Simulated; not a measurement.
# linear In chain under tension and compression

Aim: how do moment and conductance of the linear In chain follow its length?

Program: an electronic-structure code. Level of theory: DFT LDA, plane waves, PAW; relaxation of a chain's period, in the first sound run; inputs show where later runs differ. Results are calculated unless marked as measured.

## 1. Starting point

The cell holds 1 atom: 1 In. Its edges and angles: a = 7.500 Å, b = 7.500 Å, c = 2.641 Å, α = 90.0°, β = 90.0°, γ = 90.0°. Vacuum lies along a and b. The structure's axis is c.

## 2. Relaxing the period

Band widths follow the bond lengths, so the chain is relaxed first. The atoms and the third cell vector are free; the box across stays fixed as vacuum. Moments are seeded so that a magnetic state can form if it lies lower. A Fermi-Dirac smearing is set since the result may be a metal. The pressure printed is a third of the stress's trace over the whole box, vacuum included; only the stress along the axis is relaxed.

File input.yaml:

```yaml
crystal:
  lattice:
    - [7.5, 0.0, 0.0]
    - [0.0, 7.5, 0.0]
    - [0.0, 0.0, 2.6412]
  atoms:
    - { symbol: In, position: [0.5, 0.5, 0.0], spin: 0.5 }
magnetization:
  spin_polarized: true
kpoints:
  mp_grid: { grid: [1, 1, 31] }
scf:
  occupations: { method: fermi_dirac, width: 0.05 }
hamiltonian:
  xc: lda
relax:
  cell: { fix: [a, b, alpha, beta, gamma] }
  max_steps: 60
```

Started as:

```sh
dft run input.yaml --threads 4 --pin off --max-ram 8192MiB --backend cpu --events-out ev --progress --plain --runs-dir out
```

Numbers of over 12 decimals in the logs are rounded to 6 here.

What it wrote:

```text
Engine: dft, aarch64-unknown-linux-gnu
Pseudopotentials: kind: paw
Pseudopotential: In, paw, valence charge 13, recommended cutoff 420 eV (normal), In.paw
Functional definition: SPW92
  exchange = slater_x
  correlation = pw_c
Crystal: 1 atoms, lattice volume = 148.567 Å³
Basis set: ecut = 420 eV, 2929 PW (Γ)
Bands: 11, of which v1, the nominal top of the filled ones, is band 7 counted from 1 (6 counted from 0)
Symmetry: 16 space group operations
Space group: P4/mmm (ITA 123), of the structure as read, at distance tolerance 5.3e-5 Å
Magnetic group: BNS 123.339 (UNI 999), of the structure as read, at distance tolerance 5.3e-5 Å
k-points: 16 of 31
Non-local potential: In, projectors of the file, l = 0: 2, l = 1: 2, l = 2: 2, l = 3: 2
PAW form: soft (Blöchl's): semilocal exchange-correlation on the pseudo side does not see the compensation charge
PAW frozen core: In, regenerated for the run's functional, and the local potential with it (the file was generated under x = pbe(κ = 0.804, μ = 0.219515), c = pbe(β = 0.066725))
PAW one-centre angular grid: In, 590 points (default); XC on 64 Gauss nodes
Initial density: superposition of atomic densities (neutral atoms: chi_scale 0, normalization atom)
Starting moments: Σ|m| = 0.5 μB on 1 of 1 site
Initial wavefunctions: pseudopotential atomic-orbital guess
Functional: x = slater, c = lda
iter 1 solved again at ethr=1.74e-3 eV; its pass at ethr=3.10e-3 eV (dr2=2.27e-1 eV) is discarded
SCF iter   1: F=—  HF=-5455.635159 eV  |F-HF|=—  |Δ(HF+E_count)|=         —  Δρ=1.29e-2 (↑1.29e-2 ↓9.57e-3)  dr2=2.31e-1  dr2_m=1.41e-1  M=0.078 μB ∫|m|=0.078 μB  β_m=0.30  ethr=1.74e-3  ⟨swp⟩=1.0  Hψ=2918  notcnv=0
preconditioner: auto → LDOS  [metal: Δε(μ)=0.087 eV  Ē_g=16.132 eV  σ=0.050 eV  W_gap=0.39  n_scr=12 (ndim 8)  ℏωp=11.0 eV  f_vac=0.601  D(μ)=1.57/eV (n_scr^D=8)]
spin=Collinear: LDOS preconditioning applied to the charge; magnetization (m = ρ↑ − ρ↓) channel mixes plain (no charge-response kernel on spin).
SCF iter   2: F=—  HF=-5455.594755 eV  |F-HF|=—  |Δ(HF+E_count)|=   4.04e-2  Δρ=8.39e-3 (↑8.39e-3 ↓7.38e-3)  dr2=1.09e-1  dr2_m=7.10e-2  M=0.061 μB ∫|m|=0.061 μB  β_m=0.30  ethr=1.74e-3  ⟨swp⟩=1.4  Hψ=364  notcnv=0
SCF iter   3: F=—  HF=-5455.566940 eV  |F-HF|=—  |Δ(HF+E_count)|=   2.78e-2  Δρ=6.11e-3 (↑4.32e-3 ↓6.11e-3)  dr2=1.67e-2  dr2_m=3.58e-2  M=0.049 μB ∫|m|=0.049 μB  β_m=0.30  ethr=8.35e-4  ⟨swp⟩=2.6  Hψ=719  notcnv=0
SCF iter   4: F=—  HF=-5455.567648 eV  |F-HF|=—  |Δ(HF+E_count)|=   7.09e-4  Δρ=4.05e-3 (↑4.05e-3 ↓3.30e-3)  dr2=3.63e-3  dr2_m=1.80e-2  M=0.040 μB ∫|m|=0.040 μB  β_m=0.30  ethr=1.28e-4  ⟨swp⟩=2.3  Hψ=720  notcnv=0
SCF iter   5: F=—  HF=-5455.568867 eV  |F-HF|=—  |Δ(HF+E_count)|=   1.22e-3  Δρ=2.67e-3 (↑2.67e-3 ↓2.55e-3)  dr2=1.39e-3  dr2_m=9.07e-3  M=0.033 μB ∫|m|=0.033 μB  β_m=0.30  ethr=2.79e-5  ⟨swp⟩=2.2  Hψ=554  notcnv=0
SCF iter   6: F=—  HF=-5455.569754 eV  |F-HF|=—  |Δ(HF+E_count)|=   8.87e-4  Δρ=1.84e-3 (↑1.84e-3 ↓1.83e-3)  dr2=5.34e-5  dr2_m=4.57e-3  M=0.027 μB ∫|m|=0.027 μB  β_m=0.30  ethr=1.07e-5  ⟨swp⟩=2.1  Hψ=407  notcnv=0
SCF iter   7: F=—  HF=-5455.570328 eV  |F-HF|=—  |Δ(HF+E_count)|=   5.74e-4  Δρ=1.30e-3 (↑1.30e-3 ↓1.30e-3)  dr2=2.16e-5  dr2_m=2.31e-3  M=0.023 μB ∫|m|=0.023 μB  β_m=0.30  ethr=4.11e-7  ⟨swp⟩=1.5  Hψ=384  notcnv=0
Mixer restart at iter 7: flushing history
spin-set hold released at iteration 7 (site moments contracting): the magnetisation degrees of freedom join the quasi-Newton model from the next iteration; the mixer history was flushed
SCF iter   8: F=—  HF=-5455.570623 eV  |F-HF|=—  |Δ(HF+E_count)|=   2.95e-4  Δρ=9.28e-4 (↑9.28e-4 ↓9.27e-4)  dr2=1.24e-5  dr2_m=1.17e-3  M=0.019 μB ∫|m|=0.019 μB  β_m=0.65  ethr=1.66e-7  ⟨swp⟩=1.1  Hψ=360  notcnv=0
SCF iter   9: F=—  HF=-5455.570991 eV  |F-HF|=—  |Δ(HF+E_count)|=   3.69e-4  Δρ=4.87e-5 (↑4.31e-5 ↓4.87e-5)  dr2=5.07e-7  dr2_m=2.81e-6  M=0.007 μB ∫|m|=0.007 μB  β_m=0.82  ethr=9.56e-8  ⟨swp⟩=2.8  Hψ=556  notcnv=0
SCF iter  10: F=—  HF=-5455.571004 eV  |F-HF|=—  |Δ(HF+E_count)|=   1.33e-5  Δρ=2.75e-5 (↑2.43e-5 ↓2.75e-5)  dr2=1.16e-7  dr2_m=9.06e-7  M=0.004 μB ∫|m|=0.004 μB  β_m=0.91  ethr=7.69e-10  ⟨swp⟩=5.0  Hψ=1162  notcnv=0
SCF iter  11: F=—  HF=-5455.571011 eV  |F-HF|=—  |Δ(HF+E_count)|=   6.29e-6  Δρ=3.40e-6 (↑3.40e-6 ↓2.91e-6)  dr2=3.00e-8  dr2_m=3.69e-9  M=0.000 μB ∫|m|=0.000 μB  β_m=0.84  ethr=7.69e-10  ⟨swp⟩=5.0  Hψ=1167  notcnv=0
SCF iter  12: F=—  HF=-5455.571011 eV  |F-HF|=—  |Δ(HF+E_count)|=   1.52e-8  Δρ=1.09e-6 (↑9.82e-7 ↓1.09e-6)  dr2=4.54e-9  dr2_m=1.70e-10  M=0.000 μB ∫|m|=0.000 μB  β_m=0.78  ethr=2.31e-10  ⟨swp⟩=3.8  Hψ=942  notcnv=0
SCF iter  13: F=—  HF=-5455.571011 eV  |F-HF|=—  |Δ(HF+E_count)|=  6.73e-11  Δρ=2.61e-7 (↑2.61e-7 ↓2.40e-7)  dr2=2.78e-10  dr2_m=2.33e-11  M=0.000 μB ∫|m|=0.000 μB  β_m=0.89  ethr=3.49e-11  ⟨swp⟩=3.0  Hψ=898  notcnv=0
SCF iter  14: F=-5455.571011 eV  HF=-5455.571011 eV  |F-HF|=1.82e-12  |Δ(HF+E_count)|=  1.98e-10  Δρ=5.08e-8 (↑5.08e-8 ↓4.34e-8)  dr2=1.22e-11  dr2_m=1.26e-12  M=0.000 μB ∫|m|=0.000 μB  ethr=2.14e-12  ⟨swp⟩=2.4  Hψ=703  notcnv=0
WARN: the starting moments were not kept: the SCF closed with an absolute magnetisation of 4.6e-6 μB, where they sum to 0.5 μB in size (1 site). That is at most 0.1 of that sum. Measured as dr2_m measures the in/out step, that magnetisation stands 1.1e-12 eV from none, at or under the dr2_threshold of 1.0e-7 eV: it is no larger than a step whose dr2_m would equal this threshold. The system may hold no moment; this SC [...]
SCF 1 converged in 14 iterations: F = -5455.571011 eV  dr2 = 1.22e-11
  greatest PAW one-centre occupation: 0.983 electrons in one spin orbital (limit 2), on the In atom at site 0 (counted from 0), in its partial waves of l = 2
relax step   1: F+E_penalty+E_count = -5455.57101065 eV  Δ(F+E_penalty+E_count) = +0.000e0 eV  max|allowed force component| = 0.000e0 eV/Å  Δτ_max = 0.0000 Å  P = +0.378 GPa  Ω = 148.567 Å³  fix = [a, b, alpha, beta, gamma]  reactions: a +0.194, b +0.194 GPa  (14 SCF iters, dr2 threshold 1.00e-7 eV, accepted)
Crystal: 1 atoms, lattice volume = 150.504 Å³
Basis set: ecut = 420 eV, 3009 PW (Γ)
Initial density: handed on by an earlier stage of this run
Starting moments: Σ|m| = 0.5 μB on 1 of 1 site; this step starts from the density that it was given
Initial wavefunctions: those handed on with the density
iter 1 solved again at ethr=4.44e-6 eV; its pass at ethr=3.10e-3 eV (dr2=5.77e-4 eV) is discarded
[...]
preconditioner: auto → none  [insulator: Δε(μ)=0.182 eV  Ē_g=16.031 eV  σ=0.050 eV  W_gap=0.70  n_scr=12 (ndim 8)  ℏωp=10.9 eV  f_vac=0.629  D(μ)=1.50/eV (n_scr^D=8)  ε∞_Penn≈1.5]
SCF iter   2: F=—  HF=-5455.576301 eV  |F-HF|=—  |Δ(HF+E_count)|=   5.09e-6  Δρ=4.02e-5 (↑4.02e-5 ↓3.57e-5)  dr2=7.37e-6  dr2_m=4.49e-7  M=-0.000 μB ∫|m|=0.000 μB  β_m=0.51  ethr=6.22e-8  ⟨swp⟩=2.4  Hψ=563  notcnv=0
SCF iter   3: F=—  HF=-5455.576299 eV  |F-HF|=—  |Δ(HF+E_count)|=   1.90e-6  Δρ=8.04e-6 (↑8.04e-6 ↓5.49e-6)  dr2=8.13e-8  dr2_m=2.41e-8  M=-0.000 μB ∫|m|=0.000 μB  β_m=0.57  ethr=3.21e-8  ⟨swp⟩=2.2  Hψ=560  notcnv=0
iter 4 did not close the SCF: its close was put off for a magnetic moment that had not settled (scf_convergence_deferred on its scf_iter line)
SCF iter   4: F=-5455.576299 eV  HF=-5455.576299 eV  |F-HF|=2.19e-9  |Δ(HF+E_count)|=   2.22e-8  Δρ=2.37e-6 (↑2.37e-6 ↓1.81e-6)  dr2=6.17e-9  dr2_m=2.36e-9  M=-0.000 μB ∫|m|=0.000 μB  β_m=0.62  ethr=2.08e-10  ⟨swp⟩=4.0  Hψ=1061  notcnv=0
iter 5 did not close the SCF: its close was put off for a magnetic moment that had not settled (scf_convergence_deferred on its scf_iter line)
SCF iter   5: F=-5455.576299 eV  HF=-5455.576299 eV  |F-HF|=4.65e-10  |Δ(HF+E_count)|=   3.17e-9  Δρ=3.80e-7 (↑3.80e-7 ↓3.80e-7)  dr2=2.74e-11  dr2_m=1.89e-10  M=-0.000 μB ∫|m|=0.000 μB  β_m=0.81  ethr=2.69e-11  ⟨swp⟩=1.4  Hψ=1068  notcnv=0
iter 6 did not close the SCF: its close was put off for a magnetic moment that had not settled (scf_convergence_deferred on its scf_iter line)
SCF iter   6: F=-5455.576299 eV  HF=-5455.576299 eV  |F-HF|=1.04e-10  |Δ(HF+E_count)|=  7.35e-10  Δρ=1.54e-7 (↑1.54e-7 ↓1.51e-7)  dr2=4.12e-13  dr2_m=3.22e-11  M=-0.000 μB ∫|m|=0.000 μB  β_m=0.90  ethr=1.00e-12  ⟨swp⟩=1.0  Hψ=1037  notcnv=0
SCF iter   7: F=-5455.576299 eV  HF=-5455.576299 eV  |F-HF|=1.00e-11  |Δ(HF+E_count)|=  2.02e-10  Δρ=4.86e-8 (↑4.75e-8 ↓4.86e-8)  dr2=2.09e-13  dr2_m=3.11e-12  M=-0.000 μB ∫|m|=0.000 μB  ethr=1.00e-12  ⟨swp⟩=1.0  Hψ=952  notcnv=0
the starting moments were not kept: the SCF closed with an absolute magnetisation of 8.8e-6 μB, where they sum to 0.5 μB in size (1 site). That is at most 0.1 of that sum. Measured as dr2_m measures the in/out step, that magnetisation stands 4.1e-12 eV from none, at or under the dr2_threshold of 4.8e-8 eV: it is no larger than a step whose dr2_m would equal this threshold.
SCF 3 converged in 7 iterations: F = -5455.576299 eV  dr2 = 2.09e-13
relax step   3: F+E_penalty+E_count = -5455.57629930 eV  Δ(F+E_penalty+E_count) = -2.326e-4 eV  max|allowed force component| = 0.000e0 eV/Å  Δτ_max = 0.0000 Å  P = +0.144 GPa  Ω = 150.945 Å³  energy of the carried Pulay correction = -7.903e-5 eV  fix = [a, b, alpha, beta, gamma]  reactions: a +0.193, b +0.193 GPa  (7 SCF iters, dr2 threshold 4.77e-8 eV, accepted)
Initial wavefunctions: pseudopotential atomic-orbital guess (no wavefunctions were taken with the density)
iter 1 solved again at ethr=3.78e-7 eV; its pass at ethr=3.10e-3 eV (dr2=4.91e-5 eV) is discarded
SCF iter   1: F=—  HF=-5455.576373 eV  |F-HF|=—  |Δ(HF+E_count)|=         —  Δρ=6.09e-6 (↑6.08e-6 ↓6.09e-6)  dr2=4.03e-8  dr2_m=3.24e-12  M=-0.000 μB ∫|m|=0.000 μB  β_m=0.30  ethr=3.78e-7  ⟨swp⟩=3.2  Hψ=3448  notcnv=0
eigensolver tolerance schedule: the retry pair's looser diagonalisation over-reported the residual by 1218.61 of it (diagonalisation noise at 0.17 of the residual, at the tolerance the schedule requests for it); recorded, not acted on — ethr = c·dr2/N_el stays at c = 1.0e-1
preconditioner: auto → none  [insulator: Δε(μ)=0.183 eV  Ē_g=16.030 eV  σ=0.050 eV  W_gap=0.70  n_scr=12 (ndim 8)  ℏωp=10.9 eV  f_vac=0.629  D(μ)=1.50/eV (n_scr^D=8)  ε∞_Penn≈1.5]
SCF iter   2: F=—  HF=-5455.576374 eV  |F-HF|=—  |Δ(HF+E_count)|=   1.54e-6  Δρ=4.07e-6 (↑4.06e-6 ↓4.07e-6)  dr2=1.62e-8  dr2_m=2.29e-12  M=-0.000 μB ∫|m|=0.000 μB  β_m=0.54  ethr=3.10e-10  ⟨swp⟩=2.4  Hψ=568  notcnv=0
SCF iter   3: F=—  HF=-5455.576375 eV  |F-HF|=—  |Δ(HF+E_count)|=   4.88e-7  Δρ=6.69e-7 (↑6.65e-7 ↓6.69e-7)  dr2=3.90e-10  dr2_m=7.77e-13  M=-0.000 μB ∫|m|=0.000 μB  β_m=0.57  ethr=1.24e-10  ⟨swp⟩=2.0  Hψ=570  notcnv=0
SCF iter   4: F=-5455.576375 eV  HF=-5455.576375 eV  |F-HF|=9.64e-11  |Δ(HF+E_count)|=   1.75e-8  Δρ=6.05e-8 (↑5.61e-8 ↓6.05e-8)  dr2=4.78e-12  dr2_m=3.17e-13  M=-0.000 μB ∫|m|=0.000 μB  ethr=1.00e-12  ⟨swp⟩=4.5  Hψ=1635  notcnv=0
the starting moments were not kept: the SCF closed with an absolute magnetisation of 2.7e-6 μB, where they sum to 0.5 μB in size (1 site). That is at most 0.1 of that sum. Measured as dr2_m measures the in/out step, that magnetisation stands 4.1e-13 eV from none, at or under the dr2_threshold of 1.0e-11 eV: it is no larger than a step whose dr2_m would equal this threshold.
SCF 4 converged in 4 iterations: F = -5455.576375 eV  dr2 = 4.78e-12
relax step   4: F+E_penalty+E_count = -5455.57637468 eV  Δ(F+E_penalty+E_count) = -7.538e-5 eV  max|allowed force component| = 0.000e0 eV/Å  Δτ_max = 0.0000 Å  P = +0.144 GPa  Ω = 150.945 Å³  fix = [a, b, alpha, beta, gamma]  reactions: a +0.193, b +0.193 GPa  stress off target by 4.53e-2 GPa on what of the cell is left free  SCF on the basis re-selected at this cell (its energy is not comparable with the rows above)  (4 SCF iters)
basis re-selected at this cell: Δ(F+E_penalty+E_count) = -7.538e-5 eV, ΔP = -0.000 GPa vs the last step (what re-selecting the basis moved, of the pressure what is left beyond the Pulay correction that the steps carried, after the strain that the cell walked since its last selection, with what the two solves' SCF thresholds leave and, on support functions, any second-order correction that the steps lacked; it is no measure of the basis error at this ecutwfc). This SCF's stress stands 4.53e-2 GPa from its target on what of the cell is left free (relax.cell.stress_tol is 5.00e-2 GPa) and its largest allowed force component is 0.00e0 eV/Å (relax.f_tol is 1.00e-2 eV/Å): [rest of the remark cut]
SCF converged after 4 iterations
Magnetization: -0.0000 μB (6.5000 up, 6.5000 down)
Absolute magnetization: 0.0000 μB (∫|ρ↑−ρ↓|, with the PAW one-centre terms)
Spin contamination: 0.0000 ħ² per cell (⟨S²⟩ above its minimum at these occupations)
Per-site moments (μB) at R_I (Å): [(-4.7520798349444094e-7, 1.106932)]
Free energy (F): -5455.576375 eV
Harris-Foulkes:  -5455.576375 eV  (|F-HF|=9.64e-11)
Internal energy: -5455.563033 eV  (E = F + TS)
E sigma→0 (E₀):  -5455.569704 eV
Entropy (-TS):   -0.013342 eV (-13.342 meV/atom)
Fermi energy:    -1.482452 eV
--- Per-component energies (eV) ---
  E_band       = -177.551698
  E_kinetic    = 241.640469
  E_local      = -2569.760666  (includes V_loc(G=0)·N_el)
  E_nonlocal   = 368.854602
  E_hartree    = 1089.953086
  E_xc         = -212.691619
  E_vxc        = -99.750660  (∫ρ·V_xc dr)
  E_paw        = -4012.302067  (= ΣΔE_a)
  E_vpaw       = -298.441659  (= ΣTr[D̂ρ^β])
  E_aug_tail   = 0.000025  (compensation charges beyond the density's cutoff)
  E_ewald      = -361.541400
  E_core_change = 0.284536  (= ΣΔE_core)
  E_smearing   = -0.013342  (= −TS)
  E_closure    = -0.000000  (closes the sum)
  Σ components = -5455.576375   (vs F -5455.576375, Δ=0.00e0)
--- Forces (eV/Å), atoms counted from 1 ---
  atom   1  In     0.00000000     0.00000000     0.00000000
  max |Σ_I F_I| component: 1.14e-28 eV/Å
--- Stress (GPa, compression-positive) ---
        0.193182       0.000000       0.000000
        0.000000       0.193182       0.000000
        0.000000       0.000000       0.045329
  P = ⅓ Tr σ = 0.1439 GPa (1.439 kbar)
--- Relaxed structure (3 steps of the walk, 3 accepted, 1 SCFs on fresh bases) ---
  F+E_penalty+E_count = -5455.57637468 eV   max|allowed force component| = 0.000e0 eV/Å   (the final SCF, on the basis selected at the relaxed cell)
  cell:  # Å, volume = 150.9453 Å³
    - [7.5, 0.0, 0.0]
    - [0.0, 7.5, 0.0]
    - [0.0, 0.0, 2.683472]
  atoms:
    - { symbol: In, position: [0.5, 0.5, 0.0] }
```

Run time: 4.7 s. Hardware: 4 threads of Arm Neoverse V1, shared host; peak memory 0.37 GiB.

Step by step:

```tsv
step	energy less that of the first step (eV)	largest force component (eV/Å)	pressure (GPa)	volume (Å³)
1	0.0000	0.0000	0.38	148.57
2	-0.0051	0.0000	0.18	150.50
3	-0.0053	0.0000	0.14	150.95
4*	-0.0054	0.0000	0.14	150.95
```

Relaxation steps marked * repeat the geometry before them on a plane-wave basis chosen anew for their cell, so energy and pressure can jump there.

```tsv
cell as run	before	after	change
c (Å)	2.641	2.683	+1.6 %
```

Final coordinates:

```xyz
1
Lattice="7.5000 0.0000 0.0000 0.0000 7.5000 0.0000 0.0000 0.0000 2.6835" Properties=species:S:1:pos:R:3
In    3.7500    3.7500    0.0000
```

This step gave:

```
energy at zero smearing    : -5455.5697 eV
cell length along the wire : 2.683 Å
```

The cell's length comes to 2.683 Å with no moment.

## 3. At a set period, period over the relaxed period 0.88, k-mesh 1×1×34

This step: DFT LDA, plane waves, PAW; channels and complex bands of a perfect chain.

The period is set to 0.88 times the relaxed one: shorter bonds widen the bands.

The cell differs from the one that the last finished run ended in (c 2.683 → 2.361 Å).

input.yaml, the sections that differ from step 2:

```yaml
crystal:
  lattice:
    - [7.5, 0.0, 0.0]
    - [0.0, 7.5, 0.0]
    - [0.0, 0.0, 2.3614551618]
  atoms:
    - { symbol: In, position: [0.5, 0.5, 0.0], spin: 0.5 }
kpoints:
  mp_grid: { grid: [1, 1, 34] }
output:
  transmission:
    e_range: [-2, 2]
    de: 0.035
    kmesh: [1, 1]
    reduced_basis: true
    leads: [[0, 0]]
  stress: true
# magnetization, scf, hamiltonian: as in step 2
# relax: removed
```

What it wrote:

```text
[...]
Crystal: 1 atoms, lattice volume = 132.832 Å³
Basis set: ecut = 420 eV, 2583 PW (Γ)
Bands: 11, of which v1, the nominal top of the filled ones, is band 7 counted from 1 (6 counted from 0)
Symmetry: 16 space group operations
[...]
k-points: 18 of 34
[...]
Starting moments: Σ|m| = 0.5 μB on 1 of 1 site
[...]
SCF iter  12: F=-5455.281555 eV  HF=-5455.281555 eV  |F-HF|=1.38e-9  |Δ(HF+E_count)|=  7.81e-10  Δρ=5.29e-7 (↑5.09e-7 ↓5.29e-7)  dr2=1.35e-9  dr2_m=2.45e-12  M=0.000 μB ∫|m|=0.000 μB  ethr=1.19e-12  ⟨swp⟩=3.1  Hψ=1052  notcnv=0
SCF 1 converged in 12 iterations: F = -5455.281555 eV  dr2 = 1.35e-9
[...]
transmission: 6 of 36 steps passed
transmission: 9 of 36 steps passed
[...]
transmission: 36 of 36 steps passed
SCF converged after 12 iterations
Magnetization: 0.0000 μB (6.5000 up, 6.5000 down)
Absolute magnetization: 0.0000 μB (∫|ρ↑−ρ↓|, with the PAW one-centre terms)
[...]
Per-site moments (μB) at R_I (Å): [(1.663437125974391e-7, 0.974100)]
Free energy (F): -5455.281555 eV
[...]
Internal energy: -5455.273691 eV  (E = F + TS)
E sigma→0 (E₀):  -5455.277623 eV
Entropy (-TS):   -0.007864 eV (-7.864 meV/atom)
Fermi energy:    -1.493875 eV
[...]
--- Stress (GPa, compression-positive) ---
        0.223214       0.000000       0.000000
        0.000000       0.223214       0.000000
        0.000000       0.000000       8.083556
  P = ⅓ Tr σ = 2.8433 GPa (28.433 kbar)
--- Band table (eV; the first three rows and the last of 36) ---
  k-point 0 ↑: bands = [... 3 lower, -15.5441, -15.5441, -8.7069, -2.0474, -2.0474, 1.5415, 2.7814, 4.1996]
  k-point 1 ↑: bands = [... 3 lower, -15.5597, -15.5597, -8.6865, -2.0154, -2.0154, 1.5640, 2.8040, 4.2214]
  k-point 2 ↑: bands = [... 3 lower, -15.6055, -15.6055, -8.6249, -1.9201, -1.9201, 1.6314, 2.8719, 4.2871]
  k-point 17 ↓: bands = [... 3 lower, -16.0663, -15.0347, -2.4476, -0.0088, 4.4063, 4.4063, 6.9709, 6.9709]
--- Transmission ---
  basis      : 497 plane waves across, 3 finite elements along
  points     : 1, standing for a mesh of 1 x 1
  filling    : by the input's occupations and mesh, since the crystals that have channels conduct as metals do. If one of these is a semiconductor, that mesh has misplaced its level
  energies   : 115 from -2.000000 to 1.990000 eV about the Fermi level, 0.035000 eV apart; the leads are filled to 0.000000 eV, and channels, transmission and decay are at -0.005000 eV
  crystal 0  : In1, at the sites [0, 0], period 2.3615 Å: whole cells are its period
    offset         : up to 0.0000 Å between an atom of the period and one for which it stands
    filled         : 10.8 meV under the level at which it is neutral
    channels       : 2.000000e0 up, 2.000000e0 down
    conductance    : 2.7549e14 S/m² at 300 K; may be off by some 0.0 % by where its bands' edges are placed, 0.0 % from the distance to neutral
```

It took 15 s on 4 threads; peak memory 0.43 GiB.

The column dr2 measures how far the density is from self-consistency, as an energy; F and HF (Harris–Foulkes) agree once it is small.

This step gave:

| Quantity | Value |
| --- | --- |
| energy at zero smearing | -5455.2776 eV |
| channels at the energy nearest the Fermi level, spin up | 2 |
| channels at the energy nearest the Fermi level, spin down | 2 |
| conductance of the lead as this run defines it | 2.000 G₀ |
| band gap | 0 eV |

Open channels of the lead against energy, zero at the Fermi level:

```tsv
energy (eV)	spin up	spin down
-2.000	1	1
-1.895	1	1
-1.790	1	1
-1.685	1	1
-1.615	1	1
-1.510	1	1
-1.405	1	1
-1.300	1	1
-1.195	1	1
-1.090	1	1
-0.985	1	1
-0.915	0	0
-0.810	0	0
-0.705	0	0
-0.600	0	0
-0.495	2	2
-0.390	2	2
-0.285	2	2
-0.215	2	2
-0.110	2	2
-0.005	2	2
0.100	2	2
0.205	2	2
0.310	2	2
0.415	2	2
0.485	2	2
0.590	2	2
0.695	2	2
0.800	2	2
0.905	2	2
1.010	2	2
1.115	2	2
1.185	2	2
1.290	2	2
1.395	2	2
1.500	3	3
1.605	3	3
1.710	3	3
1.815	3	3
1.885	3	3
```

At the computed energy nearest the Fermi level there are 2 spin-up and 2 spin-down channels, and the thermal average gives 2.00 G₀.

[end of part 1 of 2]

[Logs are printed without paths, hosts, clocks, repeated set-up lines and the standing remarks that a program may print on its own settings, such as how far it seeks lower states.]

[Hosts, paths, dates, database ids (printed as entryN), source tags and the programs' standing remarks are cut or masked in the printed files.]
